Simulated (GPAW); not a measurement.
# STM contrast on BiCl3 monolayer

Wanted: filled- and empty-state images of BiCl3 monolayer, with its work function.

Main program and level: GPAW 26.7.0; GPAW, PAW setups; layer in a repeated cell with vacuum, relaxation of atoms and in-plane cell, in the first sound run; inputs show where later runs differ.

### Step 1. Starting point

The cell holds 8 atoms: 6 Cl and 2 Bi. Cell: a = 6.191 Å, b = 6.191 Å, c = 20.823 Å, α = 90.0°, β = 90.0°, γ = 120.0°. Vacuum lies along c.

### Step 2. Relaxing the atoms

The atoms are relaxed first, since the surface dipole, and with it the work function, follows the positions of the outer layers.

Input file run.py:

```python
import json
import numpy as np
from ase import Atoms
from ase.filters import FrechetCellFilter
from ase.optimize import BFGS
from gpaw import GPAW, PW

slab = Atoms(
    ['Cl', 'Cl', 'Cl', 'Bi', 'Bi', 'Cl', 'Cl', 'Cl'],
    positions=[
        [3.96224, 0.00000, 9.00000],
        [-1.98112, 3.43140, 9.00000],
        [1.11438, 1.93016, 9.00000],
        [-0.00000, 3.57438, 10.41155],
        [3.09550, 1.78719, 10.41155],
        [2.22876, 0.00000, 11.82310],
        [-1.11438, 1.93016, 11.82310],
        [1.98112, 3.43140, 11.82310]],
    cell=[[6.191, 0.0, 0.0], [-3.0955, 5.36156, 0.0], [0.0, 0.0, 20.8231]],
    pbc=[True, True, True])

slab.calc = GPAW(mode=PW(600), xc='PBE', kpts={'size': (6, 6, 1), 'gamma': True},
                 occupations={'name': 'fermi-dirac', 'width': 0.05}, nbands='160%',
                 convergence={'density': 1e-05}, maxiter=200,
                 symmetry={'tolerance': 1e-3}, txt='slab.txt')
result = {}
# The in-plane cell is free; stress needs a cell that repeats along all three vectors
path = []
opt = BFGS(FrechetCellFilter(slab, mask=[1, 1, 0, 0, 0, 1]), maxstep=0.2)
opt.attach(lambda: path.append((slab.get_potential_energy(), slab.positions.tolist(), slab.get_forces().tolist())))
result['relaxed'] = bool(opt.run(fmax=0.02, steps=45))
result['path'] = path
result['cell'] = slab.cell.tolist()
print('in-plane lattice', slab.cell.cellpar().round(4)[[0, 1, 5]])
energy = slab.get_potential_energy()
fermi = slab.calc.get_fermi_level()
v = slab.calc.get_electrostatic_potential().mean((0, 1)) - fermi
n = slab.calc.get_pseudo_density().mean((0, 1))
L = slab.cell[2, 2]
z = np.arange(len(v)) * L / len(v)
low, high = slab.positions[:, 2].min(), slab.positions[:, 2].max()
below, above = np.interp([low - 6.8, high + 6.8], z, v)
slopes = [np.interp(x, z, np.gradient(v, z)) for x in (low - 6.8, high + 6.8)]
eps = np.array([[slab.calc.get_eigenvalues(k, s) for k in range(len(slab.calc.get_ibz_k_points()))]
                for s in range(slab.calc.get_number_of_spins())]) - fermi
top, bottom = eps[eps < 0].max(), eps[eps > 0].min()
dipole = slab.get_dipole_moment()[2]
print(f'energy {energy:.4f} eV, Fermi level {fermi:.4f} eV, dipole {dipole:.5f} e A')
print(f'potential 6.8 A off the faces, from the Fermi level: lower {below:.4f} eV, upper {above:.4f} eV')
print(f'slope of the potential there: lower {slopes[0]:.5f}, upper {slopes[1]:.5f} eV/A')
print(f'nearest levels on the mesh: {top:.4f} and {bottom:.4f} eV')
print('magnetic moment', round(slab.get_magnetic_moment(), 3))
result.update(energy=energy, fermi=fermi, dipole=dipole, below=below, above=above, slopes=slopes, edges=[top, bottom],
              z=z.tolist(), v=v.tolist(), n=n.tolist(), positions=slab.positions.tolist(),
              forces=slab.get_forces(apply_constraint=False).tolist(), moments=slab.get_magnetic_moments().tolist())
json.dump(result, open('result.json', 'w'))
```

Launch:

```
OMP_NUM_THREADS=1 OPENBLAS_NUM_THREADS=1 python run.py
```

What it wrote:

```text
Step          Energy          fmax
BFGS:    0      -22.258787        4.715194
BFGS:    1      -24.399967        3.575693
BFGS:    2      -27.327366        1.290476
BFGS:    3      -27.591027        0.745543
BFGS:    4      -27.631746        0.537398
BFGS:    5      -27.650156        0.451528
BFGS:    6      -27.705808        0.407445
BFGS:    7      -27.799738        0.515591
BFGS:    8      -27.932479        0.517536
BFGS:    9      -28.061196        0.359458
BFGS:   10      -28.116002        0.143181
BFGS:   11      -28.121077        0.098925
BFGS:   12      -28.122036        0.094849
BFGS:   13      -28.123623        0.089742
BFGS:   14      -28.127386        0.082001
BFGS:   15      -28.135919        0.107650
BFGS:   16      -28.148393        0.092459
BFGS:   17      -28.155428        0.043902
BFGS:   18      -28.157432        0.010249
in-plane lattice [  7.1287   7.1287 120.    ]
energy -28.1574 eV, Fermi level -4.0439 eV, dipole 0.00011 e A
potential 6.8 A off the faces, from the Fermi level: lower 6.3165 eV, upper 6.3165 eV
slope of the potential there: lower -0.00000, upper 0.00000 eV/A
nearest levels on the mesh: -1.4684 and 1.8756 eV
magnetic moment 0.0
```

It took 80 min on 1 thread of Arm Neoverse V1, shared host; peak memory 1.3 GiB.

Numbers from this step:

* dipole along the normal: 1.13e-4 e·Å
* levels nearest the Fermi level on the mesh: -1.468, 1.876 eV from the Fermi level

Electrostatic potential energy of an electron (without an applied field's), less the Fermi level, planar mean against z:

z (Å), electrostatic potential energy of an electron (without an applied field's), less the Fermi level, planar mean (eV) and a bar from the least value:
```
      0.0       6.32 ##############################
      0.5       6.32 ##############################
      1.0       6.32 ##############################
      1.5       6.32 ##############################
      2.0       6.32 ##############################
      2.5       6.32 ##############################
      3.0       6.32 ##############################
      3.5       6.32 ##############################
      4.0       6.32 ##############################
      4.5       6.32 ##############################
      5.0       6.32 ##############################
      5.5       6.32 ##############################
      6.0       6.31 ##############################
      6.5       6.30 ##############################
      7.0       6.25 ##############################
      7.5       5.98 #############################
      8.0       4.47 ##########################
      8.5      -2.52 ############
      9.0      -7.44 ##
      9.5      -0.70 ################
     10.0      -4.27 #########
     10.5      -7.88 #
     11.0      -2.09 #############
     11.5      -1.97 #############
     12.0      -8.56 
     12.5       1.03 ###################
     13.0       5.30 ############################
     13.5       6.13 ##############################
     14.0       6.28 ##############################
     14.5       6.31 ##############################
     15.0       6.32 ##############################
     15.5       6.32 ##############################
     16.0       6.32 ##############################
     16.5       6.32 ##############################
     17.0       6.32 ##############################
     17.5       6.32 ##############################
     18.0       6.32 ##############################
     18.5       6.32 ##############################
     19.0       6.32 ##############################
     19.5       6.32 ##############################
     20.0       6.32 ##############################
     20.5       6.32 ##############################
```

The pseudo valence density, planar mean oscillates, so the rows of the table below give means over windows of 0.5 Å about each position, cut where the curve ends. Its maxima inside the range that stand out by 2 % of the span (Å: e/Å³): 9.20: 0.347, 10.41: 0.670, 11.63: 0.347. Its minima: 9.72: 0.245, 11.11: 0.245.

Pseudo valence density, planar mean against z; means over each step:

z (Å), pseudo valence density, planar mean (e/Å³) and a bar:
```
      5.5      0.000 
      6.0      0.000 
      6.5      0.001 
      7.0      0.005 
      7.5      0.026 #
      8.0      0.123 ######
      8.5      0.287 ###############
      9.0      0.328 #################
      9.5      0.284 ###############
     10.0      0.380 ####################
     10.5      0.582 ##############################
     11.0      0.293 ###############
     11.5      0.313 ################
     12.0      0.319 ################
     12.5      0.240 ############
     13.0      0.074 ####
     13.5      0.014 #
     14.0      0.003 
     14.5      0.000 
     15.0      0.000 
     15.5      0.000
```

The relaxation lowered the energy of the cell by 5.90 eV (energies extrapolated to zero smearing; the optimiser's log prints free energies). The largest force left on a free atom is 0.0069 eV/Å.

### Step 3. The slab's potential

With the geometry fixed, the planar mean of the potential gives the vacuum level on each side.

This step: GPAW, PAW setups; slab in vacuum (GPAW 26.7.0).

The cell differs from the one that the last finished run ended in (c 20.823 → 21.137 Å).

Input file run.py:

```python
import json
import numpy as np
from ase import Atoms
from ase.dft.stm import STM
from gpaw import GPAW, PW

slab = Atoms(
    ['Cl', 'Cl', 'Cl', 'Bi', 'Bi', 'Cl', 'Cl', 'Cl'],
    positions=[
        [4.50103, 0.00000, 9.00000],
        [-2.25051, 3.89801, 9.00000],
        [1.31384, 2.27563, 9.00000],
        [0.00000, 4.11577, 10.56874],
        [3.56435, 2.05788, 10.56874],
        [2.62768, -0.00000, 12.13748],
        [-1.31384, 2.27563, 12.13748],
        [2.25051, 3.89801, 12.13748]],
    cell=[[7.12871, 0.0, 0.0], [-3.56435, 6.17364, 0.0], [0.0, 0.0, 21.1375]],
    pbc=[True, True, False])

slab.calc = GPAW(mode=PW(400), xc='PBE', kpts={'size': (6, 6, 1), 'gamma': True},
                 occupations={'name': 'fermi-dirac', 'width': 0.05}, nbands='160%',
                 convergence={'density': 1e-05}, maxiter=200,
                 poissonsolver={'dipolelayer': 'xy'},
                 symmetry={'tolerance': 1e-3}, txt='slab.txt')
result = {}
energy = slab.get_potential_energy()
fermi = slab.calc.get_fermi_level()
v = slab.calc.get_electrostatic_potential().mean((0, 1)) - fermi
n = slab.calc.get_pseudo_density().mean((0, 1))
L = slab.cell[2, 2]
z = np.arange(len(v)) * L / len(v)
low, high = slab.positions[:, 2].min(), slab.positions[:, 2].max()
below, above = np.interp([low - 6.8, high + 6.8], z, v)
slopes = [np.interp(x, z, np.gradient(v, z)) for x in (low - 6.8, high + 6.8)]
eps = np.array([[slab.calc.get_eigenvalues(k, s) for k in range(len(slab.calc.get_ibz_k_points()))]
                for s in range(slab.calc.get_number_of_spins())]) - fermi
top, bottom = eps[eps < 0].max(), eps[eps > 0].min()
dipole = slab.get_dipole_moment()[2]
print(f'energy {energy:.4f} eV, Fermi level {fermi:.4f} eV, dipole {dipole:.5f} e A')
print(f'potential 6.8 A off the faces, from the Fermi level: lower {below:.4f} eV, upper {above:.4f} eV')
print(f'slope of the potential there: lower {slopes[0]:.5f}, upper {slopes[1]:.5f} eV/A')
print(f'nearest levels on the mesh: {top:.4f} and {bottom:.4f} eV')
print('magnetic moment', round(slab.get_magnetic_moment(), 3))
result.update(energy=energy, fermi=fermi, dipole=dipole, below=below, above=above, slopes=slopes, edges=[top, bottom],
              z=z.tolist(), v=v.tolist(), n=n.tolist(), positions=slab.positions.tolist(),
              forces=slab.get_forces(apply_constraint=False).tolist(), moments=slab.get_magnetic_moments().tolist())

# Images need the states of the whole zone, up to time reversal
slab.calc = slab.calc.fixed_density(symmetry={'point_group': False}, txt='states.txt', nbands='280%',
                                    convergence={'bands': 'CBM+2.3'})
stm = STM(slab)
result['stm'] = []
for bias in [-1.5, 2.0]:
    height = high + 3.5
    current = stm.get_averaged_current(bias, height)
    x, y, h = stm.scan(bias, current)
    i, f = divmod(height / L * stm.ldos.shape[2], 1)
    I = abs((1 - f) * stm.ldos[:, :, int(i)] + f * stm.ldos[:, :, int(i) + 1])
    print(f'bias {bias} V: mean current at 3.5 A {current:.4e}, corrugation {np.ptp(h):.4f} A')
    result['stm'].append(dict(bias=bias, current=current, h=(h - high).tolist(), I=I.tolist()))
json.dump(result, open('result.json', 'w'))
```

What it wrote:

```text
energy -27.8976 eV, Fermi level -3.2237 eV, dipole -0.00042 e A
potential 6.8 A off the faces, from the Fermi level: lower 5.4616 eV, upper 5.4641 eV
slope of the potential there: lower -0.00001, upper 0.00001 eV/A
nearest levels on the mesh: -2.3245 and 1.0227 eV
magnetic moment 0.0
bias -1.5 V: mean current at 3.5 A 0.0000e+00, corrugation 0.0000 A
bias 2.0 V: mean current at 3.5 A 1.1057e-05, corrugation 0.6436 A
```

It took 12 min on 1 thread; peak memory 1.2 GiB.

This step gave:

| Quantity | Value |
| --- | --- |
| dipole along the normal | -4.22e-4 e·Å |
| levels nearest the Fermi level on the mesh | -2.324, 1.023 eV from the Fermi level |
| upper work function | 5.464 eV |
| lower work function | 5.462 eV |
| corrugation 2 | 0.6436 Å |
| upper ionisation energy | 7.789 eV |

Table of electrostatic potential energy of an electron (without an applied field's), less the Fermi level, planar mean by z:

```tsv
z (Å)	electrostatic potential energy of an electron (without an applied field's), less the Fermi level, planar mean (eV)
0.0	5.46
0.5	5.46
1.0	5.46
1.5	5.46
2.0	5.46
2.5	5.46
3.0	5.46
3.5	5.46
4.0	5.46
4.5	5.46
5.0	5.46
5.5	5.46
6.0	5.46
6.5	5.45
7.0	5.42
7.5	5.26
8.0	4.37
8.5	-0.182
9.0	-9.39
9.5	-2.58
10.0	-3.17
10.5	-8.75
11.0	-4.85
11.5	-1.64
12.0	-8.54
12.5	-2.92
13.0	3.72
13.5	5.15
14.0	5.40
14.5	5.45
15.0	5.46
15.5	5.46
16.0	5.46
16.5	5.46
17.0	5.46
17.5	5.46
18.0	5.46
18.5	5.46
19.0	5.46
19.5	5.46
20.0	5.46
20.5	5.46
21.0	5.46
```

The pseudo valence density, planar mean oscillates, so the rows of the table below give means over windows of 0.5 Å about each position, cut where the curve ends. Its maxima inside the range that stand out by 2 % of the span (Å: e/Å³): 9.27: 0.349, 10.57: 0.670, 11.86: 0.349. Its minima: 9.92: 0.248, 11.22: 0.248.

Table of pseudo valence density, planar mean by z; means over each step:

z (Å), pseudo valence density, planar mean (e/Å³) and a bar:
```
      5.5      0.000 
      6.0      0.000 
      6.5      0.001 
      7.0      0.003 
      7.5      0.015 #
      8.0      0.081 ####
      8.5      0.245 #############
      9.0      0.320 #################
      9.5      0.309 ################
     10.0      0.312 ################
     10.5      0.571 ##############################
     11.0      0.373 ####################
     11.5      0.288 ###############
     12.0      0.326 #################
     12.5      0.283 ###############
     13.0      0.116 ######
     13.5      0.025 #
     14.0      0.005 
     14.5      0.001 
     15.0      0.000 
     15.5      0.000
```

Tip height over the top atom over a1 and a2. Sample bias 2 V, constant current at the mean current 3.5 Å over the top atom.

Values in Å, 12 rows by 16 columns, each cell a mean:
```
3.08 3.20 3.36 3.50 3.59 3.63 3.63 3.59 3.53 3.46 3.39 3.35 3.30 3.23 3.14 3.07
3.19 3.31 3.44 3.54 3.59 3.61 3.59 3.55 3.50 3.47 3.46 3.44 3.39 3.33 3.24 3.18
3.29 3.37 3.46 3.53 3.56 3.55 3.53 3.52 3.53 3.55 3.56 3.55 3.50 3.43 3.34 3.28
3.36 3.42 3.48 3.52 3.52 3.52 3.52 3.55 3.59 3.62 3.62 3.60 3.56 3.49 3.40 3.35
3.45 3.50 3.53 3.53 3.53 3.52 3.54 3.58 3.61 3.64 3.64 3.62 3.57 3.50 3.44 3.42
3.56 3.58 3.59 3.57 3.53 3.51 3.53 3.56 3.60 3.62 3.62 3.59 3.54 3.50 3.49 3.52
3.63 3.63 3.60 3.56 3.50 3.47 3.48 3.52 3.56 3.57 3.56 3.54 3.52 3.54 3.57 3.60
3.63 3.61 3.55 3.48 3.41 3.39 3.43 3.48 3.52 3.53 3.52 3.52 3.54 3.58 3.62 3.64
3.57 3.51 3.42 3.35 3.33 3.37 3.44 3.50 3.53 3.53 3.52 3.52 3.55 3.59 3.60 3.60
3.40 3.32 3.26 3.27 3.34 3.45 3.53 3.57 3.57 3.55 3.52 3.51 3.52 3.53 3.52 3.47
3.19 3.14 3.18 3.31 3.45 3.55 3.61 3.62 3.59 3.55 3.49 3.44 3.42 3.39 3.34 3.27
3.03 3.11 3.26 3.41 3.54 3.61 3.64 3.62 3.57 3.50 3.42 3.36 3.31 3.25 3.17 3.08
```
Columns: a1 from 0 to 0.971; rows upwards: a2 from 0 to 0.971.

Local density of states summed over the bias window over a1 and a2. Sample bias 2 V, constant height 3.5 Å over the top atom.

Ten even steps from '0' (0.47 × 1e-5 arbitrary) to '9' (1.60 × 1e-5 arbitrary), each cell a mean:
```
00011345678999998765543332221110000
00112346788999887655444333222110000
01123456788888776655444444332221100
11223456777777666555555555544322111
22234456677766666666667766654432221
22334556666666666677788887765543322
33344555666656666778899988776543332
34445556666556667789999998876544333
45556666666666667889999998876554444
66677777666666667789999988766555555
77888877666555666778888877665555666
89998877665555566677777776665666778
99998876654444555666666666666677889
99988765544334445566666666666778999
98876654333333445556665556667788999
77655433222334455666666666667788888
65443222222344566666666666667777776
43221111223456677777666555566666554
21111111234567788877666555554444332
10000112345678999887665444433332211
00000123456889999877654433322211100
00001234567899999876544332221110000
```
Columns: a1 from 0 to 0.971; rows upwards: a2 from 0 to 0.971.

The layer is gapped, so the Fermi level lies somewhere inside the gap, set by smearing and numerics, and these work functions are no property of the material; the band edges below the vacuum level are. The potential is flat to 9.5e-6 eV/Å where it is read, so the vacuum is wide enough. At -1.5 V the search found no usable constant-current contour near the set height, since the window lies inside the gap and carries no current, so the printed corrugation is no image; it is left out.

### Step 4. Outcome

```
work function, both faces (Fermi level placed in the gap by the smearing)        : 5.46 eV
ionisation energy from the upper face (highest filled level on the mesh)         : 7.79 eV
electron affinity from the upper face (lowest empty Kohn-Sham level on the mesh) : 4.44 eV
dipole along the normal                                                          : -4.2e-4 e Å
corrugation at 2 V                                                               : 0.644 Å
```

**Reading.** At 2 V the tip height varies by 0.64 Å over the cell. Negative sample bias images filled states, positive bias empty ones. The levels nearest the Fermi level on the mesh lie 3.35 eV apart, so the slab is gapped there: the smearing puts the Fermi level inside the gap, and from either face the ionisation energy is the work function plus 2.3 eV. Both are Kohn-Sham levels on the mesh, and semilocal gaps are too small, so the affinity tends to come out too large and the ionisation energy too small. The images are of Tersoff-Hamann type: an s-wave tip, no tip-sample forces, heights closer than in a microscope. The starting lattice was a guess from atomic radii; the relaxation moved it by 15 %. With elements this heavy, spin-orbit coupling can move band edges by tenths of an eV. Biases count from a Fermi level whose place in the gap is arbitrary, so only their reach past the band edges has a meaning. The small printed dipole stands for a step of 1.7 meV from the lower to the upper face, and the probes find 2.5 meV; values this small are near the numerical noise of both. The layer's cell and atoms come from the relaxation; spin-orbit coupling and temperature are left out.

[Logs are printed without paths, hosts, clocks, repeated set-up lines and the standing remarks that a program may print on its own settings, such as how far it seeks lower states.]

[Hosts, paths, dates, database ids (printed as entryN), source tags and the programs' standing remarks are cut or masked in the printed files.]
